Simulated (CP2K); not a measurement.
# NEXAFS of nitrosomethane from linear-response TDDFT

Wanted: line positions and strengths at the N K and C K edges of nitrosomethane.

Calculated with CP2K 2026.2; linear-response TDDFT with core-valence separation, all-electron GAPW.

## 1. The structure

Bond lengths: C1–N2 1.481 Å, N2–O3 1.236 Å, C1–H4 1.092 Å, C1–H5 1.092 Å, C1–H6 1.093 Å. Angles: C1–N2–O3 112.2°, N2–C1–H4 107.7°, N2–C1–H5 107.7°, N2–C1–H6 110.8°, H4–C1–H5 110.1°, H4–C1–H6 110.2°, H5–C1–H6 110.2°.

## 2. Relaxing the start structure

The start structure is a rough guess, built from the bonding pattern.

run.inp reads:

```
&GLOBAL
  PROJECT mol
  RUN_TYPE GEO_OPT
  PRINT_LEVEL LOW
  PREFERRED_DIAG_LIBRARY SCALAPACK
&END GLOBAL
&MOTION
  &GEO_OPT
    OPTIMIZER BFGS
    MAX_ITER 60
    MAX_FORCE 6.0E-4
    MAX_DR 6.0E-3
    RMS_DR 3.0E-3
  &END GEO_OPT
&END MOTION
&FORCE_EVAL
  &DFT
    BASIS_SET_FILE_NAME BASIS_MOLOPT_UZH
    POTENTIAL_FILE_NAME POTENTIAL_UZH
    CHARGE 0
    &MGRID
      CUTOFF 320
      REL_CUTOFF 40
    &END MGRID
    &SCF
      EPS_SCF 1.0E-6
      MAX_SCF 60
    &END SCF
    &XC
      &XC_FUNCTIONAL PBE
      &END XC_FUNCTIONAL
    &END XC
  &END DFT
  &SUBSYS
    &CELL
      ABC 10 10 10
      PERIODIC XYZ
    &END CELL
    &TOPOLOGY
      &CENTER_COORDINATES
      &END CENTER_COORDINATES
    &END TOPOLOGY
    &COORD
      C    -0.434900    0.019600    0.036900
      N     0.893600   -0.627000    0.142100
      O     1.806200    0.119800   -0.228100
      H    -0.877000    0.035600    1.035000
      H    -1.046800   -0.584900   -0.635300
      H    -0.341100    1.036900   -0.350600
    &END COORD
    &KIND C
      BASIS_SET TZV2P-MOLOPT-PBE-GTH-q4
      POTENTIAL GTH-PBE-q4
    &END KIND
    &KIND N
      BASIS_SET TZV2P-MOLOPT-PBE-GTH-q5
      POTENTIAL GTH-PBE-q5
    &END KIND
    &KIND O
      BASIS_SET TZV2P-MOLOPT-PBE-GTH-q6
      POTENTIAL GTH-PBE-q6
    &END KIND
    &KIND H
      BASIS_SET TZV2P-MOLOPT-PBE-GTH-q1
      POTENTIAL GTH-PBE-q1
    &END KIND
  &END SUBSYS
&END FORCE_EVAL
```

Launch:

```bash
OMP_NUM_THREADS=2 cp2k.psmp -i run.inp -o run.out
```

Numbers of over 12 decimals in the logs are rounded to 6 here.

The log of the run:

```text
 [... set-up and first SCF ...]
    15 DIIS/Diag.  0.42E-06    0.8     0.00000024       -33.3541231334 -7.89E-13
  *** SCF run converged in    15 steps ***
  Electronic density on regular grids:        -18.0000000265       -0.0000000265
  Core density on regular grids:               17.9999999991       -0.0000000009
  Total charge density on r-space grids:       -0.0000000273
  Total charge density g-space grids:          -0.0000000273
  Overlap energy of the core charge distribution:               9.21429e-07
[...]
Total charge density on r-space grids:        0.0000001226
  Total charge density g-space grids:           0.0000001226
  Overlap energy of the core charge distribution:               7.5885e-07
  Self energy of the core charge distribution:                -83.939805
  Core Hamiltonian energy:                                     24.531716
  Hartree energy:                                              34.773786
  Exchange-correlation energy:                                 -8.721108
  Total energy:                                               -33.355410
 ENERGY| Total FORCE_EVAL ( QS ) energy [hartree]            -33.355410
```

The job ended after 2.9 min (2 threads of Intel Xeon Platinum 8259CL at 2.50GHz (Skylake/Cascade Lake), shared host; peak memory 0.59 GiB).

The optimisation converged. Bond lengths (Å): C1–N2 1.487, N2–O3 1.222, C–H 1.097 to 1.100.

## 3. N K edge, PBEh(45%), aug-cc-pVTZ

One atom of each bonding pattern is excited: N2 (bonded to C and O).

run.inp reads:

```
&GLOBAL
  PROJECT mol
  RUN_TYPE ENERGY
  PRINT_LEVEL LOW
  PREFERRED_DIAG_LIBRARY SCALAPACK
&END GLOBAL
&FORCE_EVAL
  &DFT
    BASIS_SET_FILE_NAME EMSL_BASIS_SETS
    POTENTIAL_FILE_NAME POTENTIAL
    AUTO_BASIS RI_XAS MEDIUM
    CHARGE 0
    &MGRID
      CUTOFF 300
      REL_CUTOFF 50
      NGRIDS 5
    &END MGRID
    &QS
      METHOD GAPW
    &END QS
    &POISSON
      PERIODIC NONE
      PSOLVER WAVELET
    &END POISSON
    &SCF
      SCF_GUESS ATOMIC
      EPS_SCF 1.0E-07
      MAX_SCF 60
    &END SCF
    &XC
      &XC_FUNCTIONAL
        &HYB_GGA_XC_PBEH
          _BETA 0.45
        &END HYB_GGA_XC_PBEH
      &END XC_FUNCTIONAL
      &HF
        FRACTION 0.45
        &MEMORY
          MAX_MEMORY 3600
        &END MEMORY
      &END HF
    &END XC
    &XAS_TDP
      &DONOR_STATES
        DEFINE_EXCITED BY_INDEX
        ATOM_LIST 2
        STATE_TYPES 1s
        N_SEARCH 3
        LOCALIZE
      &END DONOR_STATES
      TAMM_DANCOFF T
      N_EXCITED 30
      GRID N 150 200
      &KERNEL
        RI_REGION 3
        &XC_FUNCTIONAL
          &HYB_GGA_XC_PBEH
            _BETA 0.45
          &END HYB_GGA_XC_PBEH
        &END XC_FUNCTIONAL
        &EXACT_EXCHANGE
          FRACTION 0.45
        &END EXACT_EXCHANGE
      &END KERNEL
    &END XAS_TDP
    &LOCALIZE
    &END LOCALIZE
  &END DFT
  &SUBSYS
    &CELL
      ABC 11 11 11
      PERIODIC NONE
    &END CELL
    &TOPOLOGY
      &CENTER_COORDINATES
      &END CENTER_COORDINATES
    &END TOPOLOGY
    &COORD
      C    -0.431896    0.036388    0.033047
      N     0.906140   -0.608771    0.109589
      O     1.819939    0.123514   -0.241436
      H    -0.859953   -0.012958    1.045573
      H    -1.058561   -0.604577   -0.605169
      H    -0.375670    1.066405   -0.341604
    &END COORD
    &KIND C
      BASIS_SET aug-cc-pVTZ
      POTENTIAL ALL
    &END KIND
    &KIND N
      BASIS_SET aug-cc-pVTZ
      POTENTIAL ALL
    &END KIND
    &KIND O
      BASIS_SET aug-cc-pVTZ
      POTENTIAL ALL
    &END KIND
    &KIND H
      BASIS_SET aug-cc-pVTZ
      POTENTIAL ALL
    &END KIND
  &END SUBSYS
&END FORCE_EVAL
```

The log of the run:

```text
[banner, memory and clock lines left out]
 [... set-up lines ...]
 [... banner ...]
 TOTAL NUMBERS AND MAXIMUM NUMBERS
  Total number of            - Atomic kinds:                                   4
                             - Atoms:                                          6
                             - Shell sets:                                    66
                             - Shells:                                        69
                             - Primitive Cartesian functions:                 99
                             - Cartesian basis functions:                    240
                             - Spherical basis functions:                    207
  Maximum angular momentum of the orbital basis functions:                     3
 SCF PARAMETERS         Density guess:                                    ATOMIC
                        max_scf:                                              60
                        max_scf_history:                                       0
                        max_diis:                                              4
                        eps_scf:                                        1.00E-07
                        eps_scf_history:                                0.00E+00
                        eps_diis:                                       1.00E-01
                        eps_eigval:                                     1.00E-05
                        level_shift [a.u.]:                             0.000000
                        Mixing method:                           DIRECT_P_MIXING
                        No outer SCF
 Extrapolation method: initial_guess
 Number of electrons:                                                         24
 Number of occupied orbitals:                                                 12
 Number of molecular orbitals:                                                12
 Number of orbital functions:                                                207
 Number of independent orbital functions:                                    207
 SCF WAVEFUNCTION OPTIMIZATION
  Step     Update method      Time    Convergence         Total energy    Change
     1 P_Mix/Diag. 0.40E+00   26.4     0.24312391      -170.1211202966 -1.70E+02
     2 P_Mix/Diag. 0.40E+00    3.7     0.14113495      -169.8393971906  2.82E-01
     3 P_Mix/Diag. 0.40E+00    3.8     0.10069231      -169.7328724248  1.07E-01
     4 P_Mix/Diag. 0.40E+00    4.1     0.06670836      -169.6925803426  4.03E-02
     5 DIIS/Diag.  0.73E-02    3.9     0.04858826      -169.6772154024  1.54E-02
     6 DIIS/Diag.  0.64E-02    4.1     0.00601183      -169.6672848746  9.93E-03
     7 DIIS/Diag.  0.17E-01    4.2     0.00836133      -169.6667503058  5.35E-04
     8 DIIS/Diag.  0.18E-02    4.5     0.00155062      -169.6673800012 -6.30E-04
     9 DIIS/Diag.  0.96E-03    4.8     0.00056273      -169.6673846938 -4.69E-06
    10 DIIS/Diag.  0.12E-03    4.2     0.00002742      -169.6673861549 -1.46E-06
    11 DIIS/Diag.  0.12E-03    4.3     0.00002582      -169.6673861656 -1.08E-08
    12 DIIS/Diag.  0.60E-04    4.1     0.00000687      -169.6673861692 -3.57E-09
    13 DIIS/Diag.  0.72E-05    4.0     0.00000276      -169.6673861706 -1.43E-09
    14 DIIS/Diag.  0.30E-05    3.7     0.00000102      -169.6673861708 -1.34E-10
    15 DIIS/Diag.  0.18E-05    4.1     0.00000031      -169.6673861708 -5.06E-12
    16 DIIS/Diag.  0.69E-06    4.1     0.00000025      -169.6673861708 -2.44E-12
    17 DIIS/Diag.  0.12E-05    3.9     0.00000015      -169.6673861708 -5.68E-14
    18 DIIS/Diag.  0.17E-06    3.8     0.00000003      -169.6673861708 -2.84E-14
  *** SCF run converged in    18 steps ***
  Electronic density on regular grids:        -18.1914400563        5.8085599437
  Core density on regular grids:               24.0000000000       -0.0000000000
  Hard and soft densities (Lebedev):         -110.6804623086     -104.8719031739
  Total Rho_soft + Rho1_hard - Rho1_soft      -23.9999991909
  Total charge density (r-space):               0.0000008091
  Total Rho_soft + Rho0_soft (g-space):         0.0000007089
  Overlap energy of the core charge distribution:               2.10272e-06
  Self energy of the core charge distribution:               -154.053865
  Core Hamiltonian energy:                                    -19.974444
  Hartree energy:                                              50.367905
  Exchange-correlation energy:                                 -5.159311
  Hartree-Fock Exchange energy:                                -9.416606
  GAPW| Exc from hard and soft atomic rho1:                    -7.134961
  GAPW| local Eh = 1 center integrals:                        -24.296105
  Total energy:                                              -169.667386
  !===========================================================================!
  !                              XAS TDP                                      !
  !    Starting TDDFPT driven X-rays absorption spectroscopy calculations     !
  !===========================================================================!
  # Create and initialize the XAS_TDP environment
 LOCALIZE| The spread relative to a set of orbitals is computed
 LOCALIZE| Orbitals to be localized: Those with index between          1 and        3
 LOCALIZE| Spread defined by the Berry phase operator
 LOCALIZE| Optimal unitary transformation generated by Jacobi algorithm
  XAS_TDP| Reference calculation: Restricted Closed-Shell Kohn-Sham
  XAS_TDP| Tamm-Dancoff Approximation (TDA): On
  XAS_TDP| Transition Dipole Representation: VELOCITY
  XAS_TDP| EPS_PGF_XAS: 1.0E-05 (= EPS_PGF_ORB)
  XAS_TDP| EPS_FILTER: 1.0E-10
  XAS_TDP| Radial Grid(s) Info: Kind,  na,  nr
                                   N, 150, 200
  XAS_TDP| RI Region's Radius:  3.00 Ang
  XAS_TDP| XC Kernel Functional(s) used for the kernel:
 [... set-up lines ...]
  XAS_TDP| Exact Exchange Kernel: Yes
  EXACT_EXCHANGE| Scale: 0.450
  EXACT_EXCHANGE| Potential : Coulomb
  EXACT_EXCHANGE| EPS_SCREENING: 1.0E-08
  XAS_TDP| Overlap matrix occupation:  1.00
  # Localizing core orbitals for better identification
    Spread Functional     sum_in -w_i ln(|z_in|^2)    sum_in w_i(1-|z_in|^2)
                          sum_in w_i(1-|z_in|^2)/n
    Initial Spread (Berry) :                 0.2230027891        0.2227348616
                                             0.0742449539
    Localization by iterative Jacobi rotation
    Localization  for spin   1 converged in      1 iterations
    Spread Functional     sum_in -w_i ln(|z_in|^2)    sum_in w_i(1-|z_in|^2)
                          sum_in w_i(1-|z_in|^2)/n
    Total Spread (Berry) :                   0.2230027085        0.2227347812
                                             0.0742449271
  # Diagonalize localized MOs wrt the KS matrix in the subspace of each excited
    atom for better donor state identification.
  # Assign the relevant subset of the    3  lowest energy MOs to excited atoms
                    Associated    Associated        Distance to   MO spread (Ang^2)
  Spin  MO index    atom index     atom kind    MO center (Ang)   -w_i ln(|z_ij|^2)
     1         2             2             N          2.663E-04           1.985E-02
  # Integrating the xc kernel on the atomic grids ...
      Excited atom, natoms in RI_REGION:
                 2                    6
  # Computing the RI 3-center Coulomb integrals ...
  # Computing the RI 3-center Exchange integrals for batch    1(/   1) of 1 atoms of kind: N
  # Start of calculations for donor state of type 1s for atom   2 of kind N
    The following localized MO(s) have been associated with the donor state(s)
    based on the overlap with the components of a minimal STO basis:
                                             Spin   MO index     overlap(sum)
                                                1          2          0.99895
    The next best overlap for spin 1 is 0.00000 for MO with index    1
    Mulliken population analysis retricted to the associated MO(s) yields:
                                                  Spin  MO index     charge
                                                     1         2      0.999
    Calculations done:
    First singlet XAS excitation energy (eV):                394.131891
  !===========================================================================!
  !     End of TDDFPT driven X-rays absorption spectroscopy calculations      !
  !===========================================================================!
 ENERGY| Total FORCE_EVAL ( QS ) energy [hartree]           -169.667386
```

Elapsed: 1.8 min, on 2 threads; peak memory 2.3 GiB.

207 basis functions. The leading line of an atom is its first one with 35 % of the strongest within 2.5 eV of its lowest line over the strength cut. The first lines with a strength over 0.0015, states within 0.01 eV together:

| atom | energy (eV) | states | strength, one atom |
| --- | --- | --- | --- |
| N2 (bonded to C and O) | 394.13 | 1 | 0.0755 |
|  | 401.96 | 1 | 0.0038 |
|  | 402.24 | 1 | 0.0275 |
|  | 403.59 | 1 | 0.0100 |
|  | 403.85 | 1 | 0.0103 |
|  | 404.55 | 1 | 0.0062 |
|  | 404.63 | 1 | 0.0031 |

On this uncorrected scale the thresholds (GW2X ionisation energy less its shift, from the run below) lie at N2 403.8 eV; lines above them are discretised continuum.

Broadened with Gaussians of full width 0.5 eV, alike atoms added (oscillator strength per eV; rows of zeros left out):

| E (eV) | sum |
| --- | --- |
| 393.50 | 0.002 |
| 393.75 | 0.029 |
| 394.00 | 0.116 |
| 394.25 | 0.121 |
| 394.50 | 0.032 |
| 394.75 | 0.002 |
| 401.50 | 0.001 |
| 401.75 | 0.008 |
| 402.00 | 0.034 |
| 402.25 | 0.054 |
| 402.50 | 0.025 |
| 402.75 | 0.004 |
| 403.00 | 0.003 |
| 403.25 | 0.007 |
| 403.50 | 0.022 |
| 403.75 | 0.031 |
| 404.00 | 0.019 |
| 404.25 | 0.010 |
| 404.50 | 0.019 |
| 404.75 | 0.019 |
| 405.00 | 0.010 |
| 405.25 | 0.005 |
| 405.50 | 0.003 |
| 405.75 | 0.002 |
| 406.00 | 0.013 |
| 406.25 | 0.036 |
| 406.50 | 0.027 |
| 406.75 | 0.011 |
| 407.00 | 0.014 |
| 407.25 | 0.014 |
| 407.50 | 0.025 |
| 407.75 | 0.027 |
| 408.00 | 0.009 |

## 4. GW2X correction, N K edge

Changed: GW2X switched on. The orbitals of the earlier run with this functional and basis are copied in, so most of the SCF is skipped.

run.inp: that of step 3 with these lines changed.

```diff
@@ -25,3 +25,3 @@
     &SCF
-      SCF_GUESS ATOMIC
+      SCF_GUESS RESTART
       EPS_SCF 1.0E-07
@@ -64,2 +64,4 @@
       &END KERNEL
+      &GW2X
+      &END GW2X
     &END XAS_TDP
```

The log of the run:

```text
 [... SCF ...]
 Total energy:                                              -169.667386
 [...]
  # Start of calculations for donor state of type 1s for atom   2 of kind N
    The following localized MO(s) have been associated with the donor state(s)
    based on the overlap with the components of a minimal STO basis:
                                             Spin   MO index     overlap(sum)
                                                1          2          0.99895
    The next best overlap for spin 1 is 0.00000 for MO with index    1
    Mulliken population analysis retricted to the associated MO(s) yields:
                                                  Spin  MO index     charge
                                                     1         2      0.999
    - GW2X correction for donor MO with spin  1 and MO index    2:
                             iteration                convergence (eV)
                                     1                       14.871558
                                     2                        3.203984
                                     3                        0.054822
                                     4                        0.000014
      Final GW2X shift for this donor MO (eV):   4.655837
    Calculations done:
    First singlet XAS excitation energy (eV):                398.787730
    Ionization potentials for XPS (GW2X):                    408.437100
  !===========================================================================!
  !     End of TDDFPT driven X-rays absorption spectroscopy calculations      !
  !===========================================================================!
 ENERGY| Total FORCE_EVAL ( QS ) energy [hartree]           -168.882300
```

Wall time 42 s (2 threads); peak memory 2.5 GiB.

The closing ENERGY line (-168.882 Ha) differs from the SCF total energy (-169.667 Ha); it is printed after the GW2X step and isn't used here.

Against PBEh(45%) in aug-cc-pVTZ, the leading line moves by +4.66 eV, to 398.79 eV.

| atom | GW2X shift (eV) | core ionisation energy (eV) | leading line (eV) | term value (eV) |
| --- | --- | --- | --- | --- |
| N2 | 4.66 | 408.44 | 398.79 | 9.65 |

## 5. C K edge, PBEh(45%), aug-cc-pVTZ

One atom of each bonding pattern is excited: C1 (bonded to N and 3 H).

run.inp: that of step 4 with these lines changed.

```diff
@@ -45,3 +45,3 @@
         DEFINE_EXCITED BY_INDEX
-        ATOM_LIST 2
+        ATOM_LIST 1
         STATE_TYPES 1s
@@ -52,3 +52,3 @@
       N_EXCITED 30
-      GRID N 150 200
+      GRID C 150 200
       &KERNEL
@@ -64,4 +64,2 @@
       &END KERNEL
-      &GW2X
-      &END GW2X
     &END XAS_TDP
```

The log of the run:

```text
 [... SCF ...]
 Total energy:                                              -169.667386
 [...]
  # Start of calculations for donor state of type 1s for atom   1 of kind C
    The following localized MO(s) have been associated with the donor state(s)
    based on the overlap with the components of a minimal STO basis:
                                             Spin   MO index     overlap(sum)
                                                1          3          1.00050
    The next best overlap for spin 1 is 0.00000 for MO with index    1
    Mulliken population analysis retricted to the associated MO(s) yields:
                                                  Spin  MO index     charge
                                                     1         3      1.001
    Calculations done:
    First singlet XAS excitation energy (eV):                281.659455
  !===========================================================================!
  !     End of TDDFPT driven X-rays absorption spectroscopy calculations      !
  !===========================================================================!
 ENERGY| Total FORCE_EVAL ( QS ) energy [hartree]           -169.667386
```

Elapsed: 38 s, on 2 threads; peak memory 2.2 GiB; 65 s of CPU time.

207 basis functions. The leading line of an atom is its first one with 35 % of the strongest within 2.5 eV of its lowest line over the strength cut. The first lines with a strength over 0.0015, states within 0.01 eV together:

| atom | energy (eV) | states | strength, one atom |
| --- | --- | --- | --- |
| C1 (bonded to N and 3 H) | 284.28 | 1 | 0.0175 |
|  | 285.15 | 2 | 0.0381 |
|  | 285.31 | 1 | 0.0280 |
|  | 286.47 | 1 | 0.0064 |
|  | 286.65 | 1 | 0.0057 |
|  | 286.96 | 1 | 0.0109 |
|  | 287.40 | 1 | 0.0057 |

On this uncorrected scale the thresholds (GW2X ionisation energy less its shift, from the run below) lie at C1 286.8 eV; lines above them are discretised continuum.

Broadened with Gaussians of full width 0.5 eV, alike atoms added (oscillator strength per eV; rows of zeros left out):

| E (eV) | sum |
| --- | --- |
| 283.75 | 0.001 |
| 284.00 | 0.014 |
| 284.25 | 0.032 |
| 284.50 | 0.020 |
| 284.75 | 0.017 |
| 285.00 | 0.074 |
| 285.25 | 0.115 |
| 285.50 | 0.054 |
| 285.75 | 0.008 |
| 286.00 | 0.001 |
| 286.25 | 0.009 |
| 286.50 | 0.022 |
| 286.75 | 0.027 |
| 287.00 | 0.027 |
| 287.25 | 0.032 |
| 287.50 | 0.041 |
| 287.75 | 0.029 |
| 288.00 | 0.020 |
| 288.25 | 0.010 |
| 288.50 | 0.002 |
| 289.75 | 0.002 |
| 290.00 | 0.007 |
| 290.25 | 0.015 |
| 290.50 | 0.012 |
| 290.75 | 0.009 |
| 291.00 | 0.024 |
| 291.25 | 0.035 |
| 291.50 | 0.021 |
| 291.75 | 0.010 |
| 292.00 | 0.015 |
| 292.25 | 0.036 |
| 292.50 | 0.044 |
| 292.75 | 0.033 |
| 293.00 | 0.023 |
| 293.25 | 0.010 |
| 293.50 | 0.002 |
| 293.75 | 0.002 |
| 294.00 | 0.002 |
| 294.25 | 0.001 |

(Continued in part 2 of 3.)

[Banner, clock and machine lines of the logs are left out without a mark of their own.]

[Logs are printed without paths, hosts, clocks, repeated set-up lines and the standing remarks that a program may print on its own settings, such as how far it seeks lower states.]

[Hosts, paths, dates, database ids (printed as entryN), source tags and the programs' standing remarks are cut or masked in the printed files.]
